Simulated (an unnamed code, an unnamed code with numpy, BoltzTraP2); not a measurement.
# SiPbN2 (invented, chalcopyrite type): band edges, effective masses and transport, part 4 of 4

Wanted: the gap, valleys, effective masses and constant-relaxation-time transport of SiPbN2 (invented, chalcopyrite type).

unnamed code; DFT LDA, scalar-relativistic, plane waves, PAW.

So far, gap on the ground-state mesh (eV): step 3 (rough relaxation) 0.287; step 4 (relaxation) 0.280; step 5 (tight relaxation) 0.285; step 9 (curvature at the band edges) 0.285. Also electron density-of-states mass at 300 K (m_e): step 10 (Boltzmann transport at constant relaxation time) 0.355.

### Step 11. BoltzTraP2

A public code on the same bands checks the own sums.

This step: DFT LDA, scalar-relativistic, plane waves, PAW; rigid bands, constant relaxation time (BoltzTraP2 26.3.1).

On the command line:

```
> btp2 -vv -n 4 interpolate -m 8 -e -0.1 -E 0.1 boltztrap.boltztrap
> btp2 -vv -n 4 integrate interpolation.bt2 250:800:250
```

Numbers of over 12 decimals in the logs are rounded to 6 here.

What it wrote:

```text
[... loader messages cut ...]
INFO    │ successfully loaded a VASP calculation
INFO    │ Fermi energy: 0.406805
INFO    │ Number of independent second-order linear response tensors: 2
INFO    │ Nvalence (before BANDANA) = 56.0
INFO    │ BANDANA output
INFO    │ 22 0.277082 0.325261 True
INFO    │ 23 0.294354 0.326423 True
INFO    │ 24 0.306612 0.350831 True
INFO    │ 25 0.318080 0.364264 True
INFO    │ 26 0.318080 0.383718 True
INFO    │ 27 0.345125 0.401459 True
INFO    │ 28 0.412042 0.496043 True
INFO    │ 29 0.467050 0.515782 True
INFO    │ 30 0.494995 0.549640 True
INFO    │ 31 0.504162 0.593977 True
INFO    │ Nvalence (after BANDANA chops off low and high lying bands) = 12.0
INFO    │ there are 244 irreducible k points in the input
INFO    │ 1952 irreducible k points have been requested
INFO    │ 16 unique rotations
INFO    │ 31232 total k points in the sphere
INFO    │ 2225 irreducible k points have been generated
INFO    │ the interpolation took 0.239 s
INFO    │ about to save the results to <dir>
INFO    │ saving the results took 0.0996 s
INFO    │ successfully loaded a BT2 calculation
INFO    │ Fermi energy: 0.406805
INFO    │ sucessfully loaded interpolation.bt2
INFO    │ rebuilding the bands took 0.315 s
INFO    │ computing the DOS took 0.242 s
INFO    │ smoothing the DOS took 0.000417 s
INFO    │ Temperatures: [250. 500. 750.]
INFO    │ Fermi level from DFT: 0.406805
INFO    │ Refined Fermi level: 0.406828
INFO    │ Intrinsic chemical potential for each T: [0.40682816 0.40886687 0.41012371]
INFO    │ Chemical potentials: [0.29861421 0.29900987 0.29940554 0.2998012  0.30019687 0.30059253
INFO    │  ...
INFO    │ computing the FD moments took 0.127 s
INFO    │ trace output file: interpolation.trace
INFO    │ conductivity/seebeck output file: interpolation.condtens
INFO    │ Hall coefficient output file: interpolation.halltens
INFO    │ JSON output file: interpolation.btj
```

Run time: 3.2 s. Hardware: 4 threads of AMD EPYC 9R45, shared host; peak memory 0.85 GiB; 4.1 s of CPU time.

Resolved: 1.6 or more steps of the interpolation mesh to the thermal or Fermi wavevector, and some 400 points in the thermal shell; interpolated between the rows of .condtens and .halltens to the stated doping; y agrees with x. Transport, by row:

| T (K) | doping (cm^-3, + holes) | mu - E_VBM (eV) | S x (uV/K) | S z (uV/K) | sigma/tau x (1/(Ω m s)) | sigma/tau z (1/(Ω m s)) | kappa_e/tau x (W/(m K s)) | kappa_e/tau z (W/(m K s)) | R_H xyz, B along z (cm³/C) | resolved by the mesh |
| --- | --- | --- | --- | --- | --- | --- | --- | --- | --- | --- |
| 250 | -1.00e21 | 0.9649 | -26.2 | -24 | 2.55e19 | 1.11e20 | 1.57e14 | 6.88e14 | -0.00616 | yes |
| 250 | -3.00e20 | 0.6908 | -17.9 | -24.5 | 1.21e19 | 4.13e19 | 7.14e13 | 2.39e14 | -0.0207 | no |
| 250 | -1.00e20 | 0.4935 | -43.4 | -45.8 | 4.90e18 | 1.47e19 | 2.84e13 | 8.57e13 | -0.0622 | no |
| 250 | -3.00e19 | 0.3781 | -89.1 | -85.8 | 1.58e18 | 4.65e18 | 8.54e12 | 2.55e13 | -0.207 | no |
| 250 | -1.00e19 | 0.3227 | -155.6 | -155 | 5.35e17 | 1.59e18 | 2.71e12 | 8.02e12 | -0.623 | no |
| 250 | -1.00e18 | 0.2569 | -336.9 | -334.5 | 5.40e16 | 1.62e17 | 2.69e11 | 7.74e11 | -6.25 | no |
| 250 | 1.00e18 | 0.083 | 547.6 | 529.5 | 7.22e16 | 1.26e16 | 3.53e11 | 8.59e10 | 5 | yes |
| 250 | 1.00e19 | 0.0319 | 351.4 | 339.5 | 7.20e17 | 1.25e17 | 3.44e12 | 5.25e11 | 0.5 | yes |
| 250 | 3.00e19 | 0.0051 | 260.6 | 248.2 | 2.15e18 | 3.70e17 | 1.04e13 | 1.57e12 | 0.167 | yes |
| 250 | 1.00e20 | -0.0309 | 168.9 | 155.2 | 7.02e18 | 1.17e18 | 3.58e13 | 5.25e12 | 0.0501 | no |
| 250 | 3.00e20 | -0.0792 | 102.6 | 85 | 2.00e19 | 3.05e18 | 1.10e14 | 1.49e13 | 0.0169 | no |
| 250 | 1.00e21 | -0.1656 | 54.7 | 32.8 | 5.89e19 | 6.61e18 | 3.30e14 | 3.89e13 | 0.00507 | yes |
| 500 | -1.00e21 | 0.954 | -47.3 | -47.6 | 2.54e19 | 1.09e20 | 3.40e14 | 1.35e15 | -0.00611 | yes |
| 500 | -3.00e20 | 0.6844 | -37.8 | -48.7 | 1.18e19 | 4.02e19 | 1.38e14 | 4.89e14 | -0.021 | yes |
| 500 | -1.00e20 | 0.4853 | -79.5 | -84.6 | 4.77e18 | 1.45e19 | 5.14e13 | 1.62e14 | -0.0626 | yes |
| 500 | -3.00e19 | 0.3616 | -149.7 | -153.3 | 1.54e18 | 4.55e18 | 1.64e13 | 4.67e13 | -0.207 | no |
| 500 | -1.00e19 | 0.2917 | -211.4 | -232.8 | 5.41e17 | 1.57e18 | 1.09e13 | 1.61e13 | -0.574 | yes |
| 500 | -1.00e18 | 0.213 | 28.2 | -334 | 1.78e17 | 3.32e17 | 2.31e13 | 8.07e12 | -0.388 | no |
| 500 | 1.00e18 | 0.183 | 293 | -309.6 | 1.95e17 | 1.87e17 | 2.18e13 | 1.07e13 | 0.708 | no |
| 500 | 1.00e19 | 0.1147 | 430.8 | 173 | 6.77e17 | 1.36e17 | 1.20e13 | 1.36e13 | 0.474 | yes |
| 500 | 3.00e19 | 0.0664 | 354.8 | 297.3 | 1.95e18 | 3.04e17 | 1.98e13 | 7.96e12 | 0.169 | yes |
| 500 | 1.00e20 | 0.0086 | 257.9 | 233.3 | 6.38e18 | 9.36e17 | 5.93e13 | 9.77e12 | 0.0512 | yes |
| 500 | 3.00e20 | -0.0546 | 175.3 | 154.5 | 1.83e19 | 2.52e18 | 1.73e14 | 2.51e13 | 0.0171 | yes |
| 500 | 1.00e21 | -0.1499 | 99.5 | 95.4 | 5.36e19 | 6.28e18 | 5.19e14 | 8.11e13 | 0.00513 | yes |
| 750 | -1.00e21 | 0.937 | -67.9 | -65.7 | 2.56e19 | 1.07e20 | 5.43e14 | 1.95e15 | -0.00602 | yes |
| 750 | -3.00e20 | 0.6706 | -61.5 | -76.3 | 1.14e19 | 3.95e19 | 2.05e14 | 7.42e14 | -0.0213 | yes |
| 750 | -1.00e20 | 0.4708 | -110 | -121.5 | 4.62e18 | 1.43e19 | 7.85e13 | 2.38e14 | -0.0624 | yes |
| 750 | -3.00e19 | 0.3384 | -142.3 | -195.3 | 1.65e18 | 4.70e18 | 7.18e13 | 7.89e13 | -0.165 | yes |
| 750 | -1.00e19 | 0.2729 | -34.6 | -243.8 | 9.94e17 | 2.24e18 | 1.12e14 | 5.13e13 | -0.152 | yes |
| 750 | -1.00e18 | 0.2387 | 107.5 | -259.6 | 9.11e17 | 1.47e18 | 1.26e14 | 5.08e13 | -0.0204 | no |
| 750 | 1.00e18 | 0.2285 | 154.4 | -260.1 | 9.25e17 | 1.30e18 | 1.26e14 | 5.25e13 | 0.0273 | no |
| 750 | 1.00e19 | 0.1953 | 284.3 | -235.6 | 1.11e18 | 8.90e17 | 1.12e14 | 6.33e13 | 0.137 | yes |
| 750 | 3.00e19 | 0.1453 | 356.5 | -80 | 1.94e18 | 6.24e17 | 8.15e13 | 8.19e13 | 0.132 | yes |
| 750 | 1.00e20 | 0.0682 | 307.7 | 197.5 | 5.59e18 | 8.79e17 | 8.96e13 | 6.28e13 | 0.0512 | yes |
| 750 | 3.00e20 | -0.013 | 225 | 208.4 | 1.59e19 | 2.15e18 | 2.09e14 | 5.20e13 | 0.0175 | yes |
| 750 | 1.00e21 | -0.1217 | 139.3 | 150.1 | 4.67e19 | 5.94e18 | 6.27e14 | 1.11e14 | 0.00522 | yes |

### Step 12. Transport again, with the gap or the interpolation changed

Another number of star functions tests whether the interpolation has settled.

This step: DFT LDA, scalar-relativistic, plane waves, PAW (unnamed code with numpy post-processing).

Numbers from this step:

* electron density-of-states mass at 300 K: 0.354 m_e, all valleys; rough where light

Mean of the diagonal. Table of Seebeck coefficient by n-type doping:

| n-type doping (cm^-3) | 300 K (μV/K) | 600 K (μV/K) | 900 K (μV/K) |
| --- | --- | --- | --- |
| 1.0e17 | -268 | -0.4 | 2.7 |
| 1.0e18 | -354 | -32.4 | -2.4 |
| 3.0e18 | -269 | -96.7 | -13.8 |
| 1.0e19 | - | -190 | -51.9 |
| 3.0e19 | -104 | -165 | -122 |
| 1.0e20 | -49.5 | -94.7 | -126 |
| 3.0e20 | -24.9 | -51.3 | -83.3 |
| 1.0e21 | -30.7 | -55.3 | -78.7 |

Mean of the diagonal. Seebeck coefficient against p-type doping:

| p-type doping (cm^-3) | 300 K (μV/K) | 600 K (μV/K) | 900 K (μV/K) |
| --- | --- | --- | --- |
| 1.0e17 | 217 | 6.7 | 3.8 |
| 1.0e18 | 534 | 38.3 | 9 |
| 3.0e18 | 471 | 101 | 20.2 |
| 1.0e19 | 372 | 225 | 57.2 |
| 3.0e19 | 280 | 313 | 132 |
| 1.0e20 | 186 | 270 | 227 |
| 3.0e20 | 113 | 192 | 234 |
| 1.0e21 | 57.6 | 117 | 165 |

The hot, lightly doped rows show conduction by both carriers. Its onset is set by the gap, which a semilocal level does not get right.

Settings: bands on 14×14×14 points, 636 star functions (2 a point), sums on 60×60×70; no shift of the gap.

For p-type 1e18 cm⁻³ at 900 K the Seebeck coefficient goes from 9 to 9 µV/K.

### Step 13. Summary of results

```yaml
gap: 0.285 eV, indirect
valence_band_maximum: Γ–S0 at 0.77
conduction_band_minimum: Γ
electron_masses_m: 0.172, 0.502, 0.502
hole_masses_m: 0.246, 0.669, 1.86
hole_valleys: 4
seebeck_coefficient_at_300_k_n_type_1e19_cm_minus3_x_y_z: -175, -175, -174 µV/K
seebeck_coefficient_at_300_k_p_type_1e19_cm_minus3_x_y_z: 376, 376, 361 µV/K
```

What this shows: SiPbN2 (invented, chalcopyrite type) has an indirect gap of 0.28 eV at this level, from Γ–S0 at 0.77 to Γ, with conductivity masses of 0.31 mₑ (from the curvature) for electrons and 0.49 mₑ for holes. The conduction valley is anisotropic: its heaviest mass is 2.9 times its lightest. At 1e20 cm⁻³ and 300 K the power factor over τ is larger for holes, by a factor of 8.6; equal relaxation times are assumed, which favours heavy bands. At low doping and high temperature, carriers excited across this gap cut the Seebeck coefficient and raise the Lorenz number. Semilocal functionals usually give gaps that are too small, and light masses that are too light along with them. Spin–orbit coupling is left out, which can shift and split bands of the heavier elements. The structure was built on a prototype and is not known to exist; its stability against other structures was not tested. A zone-centre mode is imaginary: this structure is unstable and would distort. Heavy hole masses rest on level differences of a few meV, which the changing plane-wave count disturbs at this cutoff; they can be off by a quarter.

[Launcher and loader lines and one remark on files are left out of these logs.]

[Logs are printed without paths, hosts, clocks, repeated set-up lines and the standing remarks that a program may print on its own settings, such as how far it seeks lower states.]

[Hosts, paths, dates, database ids (printed as entryN), source tags and the programs' standing remarks are cut or masked in the printed files.]
